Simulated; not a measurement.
# Scatterers in a linear Ag chain, part 4 of 6

Which defect blocks the current most, and in which spin?

DFT LDA, plane waves, PAW; relaxation of a chain's period (the session's first sound run).

So far, transmission at the energy nearest the Fermi level, one spin: step 5 (transmission between the leads, 14 atoms, defect SS set …) 0.466.

**7. Relaxing the junction, 14 atoms, spin collinear, defect CO placed at the side, bridge site**

This step: DFT LDA, plane waves, PAW; relaxation of a junction in a chain, ends held.

System of this step: linear Ag chain, CO placed at the side, bridge site. The cell holds 14 atoms: 12 Ag, 1 C and 1 O. Its edges and angles: a = 7.500 Å, b = 7.500 Å, c = 30.528 Å, α = 90.0°, β = 90.0°, γ = 90.0°. Regions: held atoms, 7 atoms (7 Ag); free atoms, 7 atoms (5 Ag, 1 C and 1 O). Vacuum lies along a and b. The structure's axis is c.

7 atoms at the defect are free to relax, while 7 stay where the perfect chain has them, so that the ends still repeat as a lead.

Input file input.yaml:

```yaml
crystal:
  lattice:
    - [7.5, 0.0, 0.0]
    - [0.0, 7.5, 0.0]
    - [0.0, 0.0, 30.5284161237]
  atoms:
    - { symbol: Ag, position: [0.5, 0.5, 0.0] }
    - { symbol: Ag, position: [0.5, 0.5, 0.083333333] }
    - { symbol: Ag, position: [0.5, 0.5, 0.166666667] }
    - { symbol: Ag, position: [0.5, 0.5, 0.25] }
    - { symbol: Ag, position: [0.5, 0.5, 0.333333333] }
    - { symbol: Ag, position: [0.5, 0.5, 0.416666667] }
    - { symbol: Ag, position: [0.5, 0.5, 0.5] }
    - { symbol: Ag, position: [0.5, 0.5, 0.583333333] }
    - { symbol: Ag, position: [0.5, 0.5, 0.666666667] }
    - { symbol: Ag, position: [0.5, 0.5, 0.75] }
    - { symbol: Ag, position: [0.5, 0.5, 0.833333333] }
    - { symbol: Ag, position: [0.5, 0.5, 0.916666667] }
    - { symbol: C, position: [0.5, 0.722191007, 0.544171961] }
    - { symbol: O, position: [0.5, 0.87552434, 0.544171961], spin: 0.3 }
magnetization:
  spin_polarized: true
kpoints:
  mp_grid: { grid: [1, 1, 2] }
scf:
  occupations: { method: fermi_dirac, width: 0.05 }
hamiltonian:
  xc: lda
relax:
  constraints: [{ sites: [0, 1, 2, 3, 9, 10, 11] }]
  f_tol: 0.03
  max_steps: 40
```

Started as:

```sh
> dft run input.yaml --threads 4 --pin off --max-ram 8192MiB --backend cpu --events-out ev --progress --plain --runs-dir out
```

Numbers of over 12 decimals in the logs are rounded to 6 here.

What it wrote:

```text
[...]
Crystal: 14 atoms, lattice volume = 1717.223 Å³
Basis set: ecut = 420 eV, 33703 PW (Γ)
Bands: 143, of which v1, the nominal top of the filled ones, is band 119 counted from 1 (118 counted from 0)
Symmetry: 2 space group operations
[...]
k-points: 2
[...]
Starting moments: Σ|m| = 0.3 μB on 1 of 14 sites
[...]
SCF iter   1: F=—  HF=-90272.482083 eV  |F-HF|=—  |Δ(HF+E_count)|=         —  Δρ=1.26e-2 (↑1.08e-2 ↓1.26e-2)  dr2=1.25e1  dr2_m=5.67e-2  M=0.014 μB ∫|m|=0.088 μB  β_m=0.30  ethr=3.10e-3  ⟨swp⟩=7.5  Hψ=2408  notcnv=0  defer=6
[...]
SCF iter  16: F=-90270.082178 eV  HF=-90270.082178 eV  |F-HF|=4.98e-8  |Δ(HF+E_count)|=   3.87e-7  Δρ=2.13e-6 (↑1.23e-6 ↓2.13e-6)  dr2=1.62e-7  dr2_m=2.68e-8  M=-0.000 μB ∫|m|=0.000 μB  ethr=3.93e-10  ⟨swp⟩=2.0  Hψ=953  notcnv=0
[...]
SCF 1 converged in 16 iterations: F = -90270.082178 eV  dr2 = 1.62e-7
[...]
relax step   1: F+E_penalty+E_count = -90270.08217789 eV  Δ(F+E_penalty+E_count) = +0.000e0 eV  max|allowed force component| = 1.036e0 eV/Å  Δτ_max = 0.0000 Å  (16 SCF iters, dr2 threshold 2.25e-5 eV, accepted)
[...]
Starting moments: Σ|m| = 0.3 μB on 1 of 14 sites; this step starts from the density that it was given
[...]
SCF iter   9: F=-90270.215387 eV  HF=-90270.215386 eV  |F-HF|=5.36e-7  |Δ(HF+E_count)|=   2.97e-6  Δρ=5.10e-6 (↑4.80e-6 ↓5.10e-6)  dr2=1.49e-6  dr2_m=4.37e-8  M=-0.000 μB ∫|m|=0.000 μB  ethr=2.96e-9  ⟨swp⟩=1.0  Hψ=1404  notcnv=0
[...]
SCF 2 converged in 9 iterations: F = -90270.215387 eV  dr2 = 1.49e-6
relax step   2: F+E_penalty+E_count = -90270.21538665 eV  Δ(F+E_penalty+E_count) = -1.332e-1 eV  max|allowed force component| = 4.909e-1 eV/Å  Δτ_max = 0.1822 Å  (9 SCF iters, dr2 threshold 6.71e-5 eV, accepted)
SCF iter   1: F=—  HF=-90270.381946 eV  |F-HF|=—  |Δ(HF+E_count)|=         —  Δρ=2.41e-3 (↑2.41e-3 ↓2.35e-3)  dr2=2.44e-1  dr2_m=1.96e-3  M=0.000 μB ∫|m|=0.007 μB  β_m=0.30  ethr=9.54e-4  ⟨swp⟩=6.0  Hψ=1974  notcnv=0  defer=20
[...]
SCF iter  10: F=-90270.310295 eV  HF=-90270.310295 eV  |F-HF|=2.98e-7  |Δ(HF+E_count)|=   3.59e-7  Δρ=3.15e-6 (↑2.37e-6 ↓3.15e-6)  dr2=6.66e-7  dr2_m=8.53e-9  M=-0.000 μB ∫|m|=0.000 μB  ethr=1.29e-9  ⟨swp⟩=2.0  Hψ=1386  notcnv=0
[...]
SCF 3 converged in 10 iterations: F = -90270.310295 eV  dr2 = 6.66e-7
[...]
relax step   3: F+E_penalty+E_count = -90270.31029483 eV  Δ(F+E_penalty+E_count) = -9.491e-2 eV  max|allowed force component| = 3.761e-1 eV/Å  Δτ_max = 0.1933 Å  (10 SCF iters, dr2 threshold 1.51e-5 eV, accepted)
[... from here on, the SCF cycles and remarks between the steps are left out ...]
relax step   4: F+E_penalty+E_count = -90270.38129620 eV  Δ(F+E_penalty+E_count) = -7.100e-2 eV  max|allowed force component| = 1.908e-1 eV/Å  Δτ_max = 0.1951 Å  (9 SCF iters, dr2 threshold 3.17e-5 eV, accepted)
relax step   5: F+E_penalty+E_count = -90270.43667193 eV  Δ(F+E_penalty+E_count) = -5.538e-2 eV  max|allowed force component| = 1.667e-1 eV/Å  Δτ_max = 0.1951 Å  (9 SCF iters, dr2 threshold 9.37e-6 eV, accepted)
relax step   6: F+E_penalty+E_count = -90270.45917363 eV  Δ(F+E_penalty+E_count) = -2.250e-2 eV  max|allowed force component| = 9.676e-2 eV/Å  Δτ_max = 0.2000 Å  (9 SCF iters, dr2 threshold 7.16e-6 eV, accepted)
relax step   7: F+E_penalty+E_count = -90270.47407816 eV  Δ(F+E_penalty+E_count) = -1.490e-2 eV  max|allowed force component| = 3.425e-2 eV/Å  Δτ_max = 0.1933 Å  (9 SCF iters, dr2 threshold 3.15e-6 eV, accepted)
relax step   8: F+E_penalty+E_count = -90270.48439044 eV  Δ(F+E_penalty+E_count) = -1.031e-2 eV  max|allowed force component| = 6.026e-2 eV/Å  Δτ_max = 0.1951 Å  (12 SCF iters, accepted)
relax step   9: F+E_penalty+E_count = -90270.48873155 eV  Δ(F+E_penalty+E_count) = -4.341e-3 eV  max|allowed force component| = 5.820e-2 eV/Å  Δτ_max = 0.1341 Å  (12 SCF iters, accepted)
relax step  10: F+E_penalty+E_count = -90270.48979395 eV  Δ(F+E_penalty+E_count) = -1.062e-3 eV  max|allowed force component| = 4.210e-2 eV/Å  Δτ_max = 0.0609 Å  (9 SCF iters, dr2 threshold 3.16e-6 eV, accepted)
relax step  11: F+E_penalty+E_count = -90270.49052949 eV  Δ(F+E_penalty+E_count) = -7.355e-4 eV  max|allowed force component| = 1.105e-2 eV/Å  Δτ_max = 0.0690 Å  (10 SCF iters, dr2 threshold 9.27e-7 eV, accepted)
relax step  12: F+E_penalty+E_count = -90270.49052949 eV  Δ(F+E_penalty+E_count) = +3.987e-9 eV  max|allowed force component| = 1.100e-2 eV/Å  Δτ_max = 0.0000 Å  (4 SCF iters, accepted)
SCF iter   1: F=—  HF=-90270.495008 eV  |F-HF|=—  |Δ(HF+E_count)|=         —  Δρ=8.91e-4 (↑8.91e-4 ↓8.19e-4)  dr2=1.53e-2  dr2_m=4.32e-4  M=-0.000 μB ∫|m|=0.003 μB  β_m=0.30  ethr=7.38e-5  ⟨swp⟩=4.0  Hψ=1338  notcnv=0  defer=60
[...]
SCF iter  11: F=-90270.490725 eV  HF=-90270.490725 eV  |F-HF|=4.07e-10  |Δ(HF+E_count)|=   1.78e-8  Δρ=2.66e-7 (↑2.66e-7 ↓2.23e-7)  dr2=4.80e-9  dr2_m=9.54e-11  M=-0.000 μB ∫|m|=0.000 μB  ethr=1.06e-11  ⟨swp⟩=1.0  Hψ=1386  notcnv=0
[...]
SCF 13 converged in 11 iterations: F = -90270.490725 eV  dr2 = 4.80e-9
relax step  13: F+E_penalty+E_count = -90270.49072490 eV  Δ(F+E_penalty+E_count) = -1.954e-4 eV  max|allowed force component| = 1.273e-2 eV/Å  Δτ_max = 0.0386 Å  (11 SCF iters, accepted)
SCF converged after 11 iterations
Magnetization: -0.0000 μB (119.0000 up, 119.0000 down)
Absolute magnetization: 0.0000 μB (∫|ρ↑−ρ↓|, with the PAW one-centre terms)
[...]
Per-site moments (μB) at R_I (Å): [(-7.403867522531978e-9, 1.049414), (5.145701524869787e-9, 1.049414), (-1.0633890286208164e-8, 1.049414), (1.342876495389619e-9, 1.049414), (-7.167174026836228e-9, 1.057736), (1.7438352052755346e-8, 1.055935), (1.1768078845987141e-7, 0.845591), (1.0507647540132427e-7, 0.845490), (1.3771751242800354e-8, 1.054635), (6.115773617740212e-9, 1.049414), (-4.070198578632576e-9, 1.049414), (5.57948700864912e-9, 1.049414), (6.762876095917532e-7, 0.474548), (-1.6060301074419238e-6, 0.474548)]
Free energy (F): -90270.490725 eV
[...]
Internal energy: -90270.471461 eV  (E = F + TS)
E sigma→0 (E₀):  -90270.481093 eV
Entropy (-TS):   -0.019264 eV (-1.376 meV/atom)
Fermi energy:    -2.565528 eV
[...]
--- Forces (eV/Å), atoms counted from 1 ---
  atom   1  Ag    -0.00000000    -0.00111307    -0.11493746
  atom   2  Ag     0.00000000    -0.01035204     0.11411343
  atom   3  Ag    -0.00000000     0.06338917    -0.11255329
  atom   4  Ag     0.00000000    -0.06527800     0.33832343
  atom   5  Ag     0.00000000     0.00099746     0.01051995
  atom   6  Ag    -0.00000000    -0.00115236    -0.00436215
  atom   7  Ag     0.00000000    -0.00489134     0.00399394
  atom   8  Ag     0.00000000    -0.00475751     0.00386188
  atom   9  Ag    -0.00000000     0.00036369    -0.00154302
  atom  10  Ag    -0.00000000     0.06619965    -0.18983118
  atom  11  Ag    -0.00000000    -0.05251677    -0.17061129
  atom  12  Ag     0.00000000     0.00124283     0.12617009
  atom  13  C     -0.00000000     0.01272745    -0.00505878
  atom  14  O      0.00000000    -0.00484780     0.00193392
  max |Σ_I F_I| component: 1.95e-5 eV/Å
--- Relaxed structure (13 steps of the walk, 13 accepted, 0 SCFs on fresh bases) ---
  F+E_penalty+E_count = -90270.49072490 eV   max|allowed force component| = 1.273e-2 eV/Å
  atoms:
    - { symbol: Ag, position: [0.5, 0.5, 0.0] }
    - { symbol: Ag, position: [0.5, 0.5, 0.083333] }
    - { symbol: Ag, position: [0.5, 0.5, 0.166667] }
    - { symbol: Ag, position: [0.5, 0.5, 0.250000] }
    - { symbol: Ag, position: [0.5, 0.607295, 0.329751] }
    - { symbol: Ag, position: [0.5, 0.456489, 0.406435] }
    - { symbol: Ag, position: [0.5, 0.516092, 0.488997] }
    - { symbol: Ag, position: [0.5, 0.496322, 0.591434] }
    - { symbol: Ag, position: [0.5, 0.377925, 0.669968] }
    - { symbol: Ag, position: [0.5, 0.5, 0.750000] }
    - { symbol: Ag, position: [0.5, 0.5, 0.833333] }
    - { symbol: Ag, position: [0.5, 0.5, 0.916667] }
    - { symbol: C, position: [0.5, 0.682456, 0.542274] }
    - { symbol: O, position: [0.5, 0.835725, 0.543765] }
```

It took 3.6 min on 4 threads of Arm Neoverse V2, shared host; peak memory 3.5 GiB.

Relaxation path:

| step | energy less that of the first step (eV) | largest force component (eV/Å) |
| --- | --- | --- |
| 1 | 0.0000 | 1.0364 |
| 2 | -0.1332 | 0.4909 |
| 3 | -0.2281 | 0.3761 |
| 4 | -0.2991 | 0.1908 |
| 5 | -0.3545 | 0.1667 |
| 6 | -0.3770 | 0.0968 |
| 7 | -0.3919 | 0.0342 |
| 8 | -0.4022 | 0.0603 |
| 9 | -0.4066 | 0.0582 |
| 10 | -0.4076 | 0.0421 |
| 11 | -0.4084 | 0.0110 |
| 12 | -0.4084 | 0.0110 |
| 13 | -0.4085 | 0.0127 |

The run keeps the 2 symmetry operations that it works with, so distortions that break them were not tested.

The atoms that moved most (Å):

| atom | dx | dy | dz | length |
| --- | --- | --- | --- | --- |
| Ag9 | 0.000 | -0.916 | 0.101 | 0.921 |
| Ag5 | 0.000 | 0.805 | -0.109 | 0.812 |
| Ag6 | 0.000 | -0.326 | -0.312 | 0.452 |
| Ag7 | 0.000 | 0.121 | -0.336 | 0.357 |
| C13 | 0.000 | -0.298 | -0.058 | 0.304 |
| O14 | 0.000 | -0.298 | -0.012 | 0.299 |
| Ag8 | 0.000 | -0.028 | 0.247 | 0.249 |

Numbers from this step:

```
energy at zero smearing : -90270.4811 eV
```

The largest force component on a free atom ends at 0.013 eV/Å, under the limit of 0.03. C ends nearest to O at 1.15 Å, Ag at 2.05 Å and Ag at 2.05 Å. 3 atoms of the wire itself, hydrogen apart, moved by over 0.45 Å, up to 0.92 Å.

**8. The open system, 14 atoms, defect CO placed at the side, bridge site**

This step: DFT LDA, plane waves, PAW; transmission of a junction in a chain.

The transmission is computed for this geometry in the same way.

Input file input.yaml:

```yaml
crystal:
  lattice:
    - [7.5, 0.0, 0.0]
    - [0.0, 7.5, 0.0]
    - [0.0, 0.0, 30.5284161237]
  atoms:
    - { symbol: Ag, position: [0.5, 0.5, 0.0] }
    - { symbol: Ag, position: [0.5, 0.5, 0.083333333] }
    - { symbol: Ag, position: [0.5, 0.5, 0.166666667] }
    - { symbol: Ag, position: [0.5, 0.5, 0.25] }
    - { symbol: Ag, position: [0.5, 0.6072947444, 0.3297508379] }
    - { symbol: Ag, position: [0.5, 0.4564893364, 0.4064346643] }
    - { symbol: Ag, position: [0.5, 0.5160916026, 0.4889974081] }
    - { symbol: Ag, position: [0.5, 0.4963218922, 0.5914336796] }
    - { symbol: Ag, position: [0.5, 0.3779252449, 0.6699681782] }
    - { symbol: Ag, position: [0.5, 0.5, 0.75] }
    - { symbol: Ag, position: [0.5, 0.5, 0.833333333] }
    - { symbol: Ag, position: [0.5, 0.5, 0.916666667] }
    - { symbol: C, position: [0.5, 0.6824562579, 0.5422738205] }
    - { symbol: O, position: [0.5, 0.8357252326, 0.543764938] }
kpoints:
  mp_grid: { grid: [1, 1, 4] }
scf:
  occupations: { method: fermi_dirac, width: 0.05 }
hamiltonian:
  xc: lda
output:
  transmission:
    e_range: [-2, 2]
    de: 0.035
    kmesh: [1, 1]
    reduced_basis: true
    leads: [[11, 0]]
  dos: { projected: true, e_range: [-4, 3] }
  write_potential: true
  write_density: true
  volumetric_format: npy
```

What it wrote:

```text
[...]
Crystal: 14 atoms, lattice volume = 1717.223 Å³
Basis set: ecut = 420 eV, 33703 PW (Γ)
Bands: 143, of which v1, the nominal top of the filled ones, is band 119 counted from 1 (118 counted from 0)
Symmetry: 2 space group operations
[...]
k-points: 3 of 4 (time reversal used)
[...]
SCF iter   1: F=—  HF=-90270.768032 eV  |F-HF|=—  |Δ(HF+E_count)|=         —  Δρ=5.50e-3  dr2=1.40e0  ethr=1.77e-3  ⟨swp⟩=8.0  Hψ=1910  notcnv=0  defer=19
[...]
SCF iter  10: F=-90270.494699 eV  HF=-90270.494699 eV  |F-HF|=1.56e-9  |Δ(HF+E_count)|=   1.52e-8  Δρ=6.25e-7  dr2=5.62e-9  ethr=4.20e-11  ⟨swp⟩=12.3  Hψ=1684  notcnv=0
SCF 1 converged in 10 iterations: F = -90270.494699 eV  dr2 = 5.62e-9
[...]
transmission: 39 of 234 steps passed
transmission: 78 of 234 steps passed
[...]
transmission: 234 of 234 steps passed
[...]
SCF converged after 10 iterations
Free energy (F): -90270.494699 eV
[...]
Internal energy: -90270.479476 eV  (E = F + TS)
E sigma→0 (E₀):  -90270.487087 eV
Entropy (-TS):   -0.015223 eV (-1.087 meV/atom)
Fermi energy:    -2.562936 eV
[...]
--- Band table (eV) ---
  k-point 0: bands = [... 115 lower, -3.6271, -3.4765, -3.1155, -2.8455, -2.2446, -1.8853, -1.2499, -1.0773, ... 20 higher]
  k-point 1: bands = [... 115 lower, -3.6480, -3.4443, -3.1617, -2.7866, -2.3297, -1.7673, -1.2696, -1.2498, ... 20 higher]
  k-point 2: bands = [... 115 lower, -3.6664, -3.4102, -3.2062, -2.7241, -2.4090, -1.5856, -1.4802, -1.2498, ... 20 higher]
--- Transmission ---
  basis      : 497 plane waves across, 39 finite elements along
  points     : 1, standing for a mesh of 1 x 1
  unconverged: the k-mesh may be too coarse, since an axis without vacuum has one point: set a kmesh with more there, and mesh_tolerance
[...]
filled         : 11.6 meV under the level at which it is neutral
    channels       : 1.000000e0 a spin
[...]
junction   : crystal 0 to crystal 0, 0.57 to 28.56 Å
    transmission   : 2.179951e-1 a spin
[...]
conductance    : 2.9992e13 S/m² at 300 K (2.9990e13 on every other energy)
[...]
resistance     : 2.6082e-2 Ω µm² beyond half of each lead's own
```

Wall time 60 s (4 threads); peak memory 2.8 GiB.

This step gave:

* energy at zero smearing: -90270.4871 eV
* transmission at the energy nearest the Fermi level, one spin: 0.2180
* step of the lead's Hamiltonian: 27.4 meV
* conductance of the junction: 0.2177 G₀

The transmission, one spin by energy, zero at the Fermi level:

| energy (eV) | transmission, one spin |
| --- | --- |
| -2.000 | 0.00206 |
| -1.895 | 0.00150 |
| -1.790 | 8.6e-4 |
| -1.685 | 2.6e-4 |
| -1.615 | 3.7e-5 |
| -1.510 | 4.0e-5 |
| -1.405 | 0 |
| -1.300 | 0 |
| -1.195 | 0 |
| -1.090 | 0.153 |
| -0.985 | 0.161 |
| -0.915 | 0.168 |
| -0.810 | 0.178 |
| -0.705 | 0.178 |
| -0.600 | 0.173 |
| -0.495 | 0.174 |
| -0.390 | 0.182 |
| -0.285 | 0.195 |
| -0.215 | 0.203 |
| -0.110 | 0.213 |
| -0.005 | 0.218 |
| 0.100 | 0.219 |
| 0.205 | 0.221 |
| 0.310 | 0.228 |
| 0.415 | 0.247 |
| 0.485 | 0.269 |
| 0.590 | 0.319 |
| 0.695 | 0.400 |
| 0.800 | 0.521 |
| 0.905 | 0.685 |
| 1.010 | 0.859 |
| 1.115 | 0.972 |
| 1.185 | 0.985 |
| 1.290 | 0.930 |
| 1.395 | 0.838 |
| 1.500 | 0.753 |
| 1.605 | 0.690 |
| 1.710 | 0.650 |
| 1.815 | 0.629 |
| 1.885 | 0.624 |

Open channels of the lead, one spin against energy, zero at the Fermi level:

energy (eV), open channels of the lead, one spin and a bar:
```
    -2.00       3.00 ##############################
    -1.90       3.00 ##############################
    -1.79       3.00 ##############################
    -1.69       3.00 ##############################
    -1.58       1.00 ##########
    -1.48       1.00 ##########
    -1.37       0.00 
    -1.23       0.00 
    -1.12       1.00 ##########
    -1.02       1.00 ##########
    -0.92       1.00 ##########
    -0.81       1.00 ##########
    -0.70       1.00 ##########
    -0.60       1.00 ##########
    -0.49       1.00 ##########
    -0.39       1.00 ##########
    -0.28       1.00 ##########
    -0.18       1.00 ##########
    -0.07       1.00 ##########
    -0.01       1.00 ##########
     0.07       1.00 ##########
     0.17       1.00 ##########
     0.28       1.00 ##########
     0.38       1.00 ##########
     0.48       1.00 ##########
     0.59       1.00 ##########
     0.69       1.00 ##########
     0.80       1.00 ##########
     0.91       1.00 ##########
     1.01       1.00 ##########
     1.11       1.00 ##########
     1.22       1.00 ##########
     1.36       1.00 ##########
     1.47       1.00 ##########
     1.57       1.00 ##########
     1.68       1.00 ##########
     1.78       1.00 ##########
     1.89       1.00 ##########
     1.99       1.00 ##########
```

Projected DOS an atom over height of the atomic layer and energy from the Fermi level. Layers: Ag Ag Ag Ag Ag Ag Ag CO Ag Ag Ag Ag Ag (hydrogen named only where alone); broadened by a Gaussian of 0.15 eV, since few k-points sample the long cell.

Values in states/eV, 22 rows by 13 columns, each cell a mean:
```
 0.3  0.2  0.1  0.2  0.3  0.2  0.2  2.3  0.2  0.2  0.3  0.2  0.1
 0.3  0.2  0.2  0.3  0.2  0.3  0.2  1.3  0.2  0.3  0.3  0.2  0.2
 0.4  0.4  0.1  0.4  0.2  0.3  0.3  0.4  0.3  0.3  0.2  0.5  0.1
 0.3  0.3  0.1  0.3  0.1  0.2  0.2  0.3  0.2  0.2  0.1  0.3  0.1
 0.2  0.3  0.4  0.1  0.4  0.1  0.3  0.1  0.3  0.1  0.5  0.1  0.4
 0.3  0.3  0.5  0.1  0.5  0.1  0.3  0.2  0.3  0.1  0.6  0.1  0.5
 0.4  0.3  0.6  0.2  0.5  0.1  0.4  0.1  0.3  0.1  0.6  0.2  0.5
 0.5  0.5  0.4  0.4  0.5  0.2  0.4  0.1  0.3  0.2  0.5  0.5  0.4
 0.7  0.8  0.4  0.9  0.3  0.4  0.4  0.1  0.3  0.3  0.3  1.1  0.4
 0.9  0.8  1.2  0.9  0.2  0.7  0.4  0.1  0.3  0.6  0.2  1.1  1.2
 1.2  1.2  1.1  0.9  0.9  1.5  0.4  0.1  0.5  1.6  1.0  0.8  1.1
 1.0  1.0  0.8  1.0  1.3  1.5  0.4  0.1  0.5  1.6  1.3  0.8  1.0
 2.7  2.6  2.4  1.7  0.8  0.4  0.1  0.0  0.1  0.5  1.1  2.2  2.6
 2.0  2.2  3.1  3.2  1.8  0.6  0.1  0.0  0.1  0.7  2.2  3.5  2.7
 3.2  2.9  2.6  3.8  3.7  2.0  0.2  0.0  0.2  1.5  3.3  3.9  2.2
 7.5  6.5  6.4  5.6  5.1  4.3  0.7  0.0  0.5  3.1  5.2  7.5  5.8
 7.5  8.1  8.1  7.9  5.6  9.3  1.0  0.0  1.1  8.3  7.7  6.8  8.8
 4.6  4.9  4.7  5.2  5.3  9.4  1.2  0.1  1.5 10.6  6.1  4.1  5.0
 2.2  2.0  2.0  2.3  4.7  3.6  1.4  0.1  1.3  4.6  2.8  2.2  1.9
 2.0  2.0  2.3  2.0  3.6  2.2  1.3  0.1  1.0  2.3  2.7  1.7  2.3
 2.6  3.1  2.9  2.5  3.1  1.3  3.3  0.1  2.7  1.7  3.2  2.7  3.1
 2.2  2.4  2.2  1.8  1.9  0.9 12.3  0.2 11.7  1.4  2.1  2.0  2.5
```
Columns: height of the atomic layer (Å) from 0 to 28.0 (not evenly spaced); rows upwards: energy from the Fermi level (eV) from -3.98 to 1.47.

The conductance is 0.218 G₀, with 1 channel a spin open in the lead. The lead's Hamiltonian steps by 27.4 meV, which the program calls too much for a lead.

(Continued in part 5 of 6.)

[Logs are printed without paths, hosts, clocks, repeated set-up lines and the standing remarks that a program may print on its own settings, such as how far it seeks lower states.]

[Hosts, paths, dates, database ids (printed as entryN), source tags and the programs' standing remarks are cut or masked in the printed files.]
